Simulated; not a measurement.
Computed results, one entry a study.

```
Puckered GeS bilayer (AA) in a perpendicular field
1.0
     4.24510    0.00000    0.00000
     0.00000    3.70608    0.00000
     0.00000    0.00000   26.25043
Ge S
4 4
Direct
  0.05724 0.00000 0.34285
  0.55340 0.50000 0.43970
  0.05340 0.00000 0.56030
  0.55724 0.50000 0.65715
  0.44389 0.50000 0.34865
  0.94546 0.00000 0.43364
  0.44546 0.50000 0.56636
  0.94389 0.00000 0.65135
# method: plane-wave DFT, PBE-D3(BJ), built-in PAW (and 1 further level or step)
# program: unnamed code
# settings of one run: cutoff 420 eV, 10×12×1 k-mesh, smearing width 0.02585 eV, 2 layers, stack puckered GeS bilayer (AA), PAW set soft 2
# cost: 12 runs, 52 min in all on 4 threads of Intel Xeon at 2.50GHz (Skylake/Cascade Lake), shared host (the runs of this entry)
# notes: The program’s warnings: dispersion switch in reach and xc potential rough in thin density. Semilocal functionals give gaps that are too small, and excitons are not included. Spin-orbit coupling is left out.
# gap without field: 1.32 eV
# ionisation energy, upper face: 4.82 eV
# electron affinity, upper face: 3.51 eV
# equivalent conductor thickness, atoms held: 9.96 Å
```

[Logs are printed without paths, hosts, clocks, repeated set-up lines and the standing remarks that a program may print on its own settings, such as how far it seeks lower states.]

[Hosts, paths, dates, database ids (printed as entryN), source tags and the programs' standing remarks are cut or masked in the printed files.]

[Maps of the electrostatic potential energy from the program leave out the sawtooth potential of an applied field or a dipole correction, so their vacuum need not be flat; planar profiles and work functions include it.]
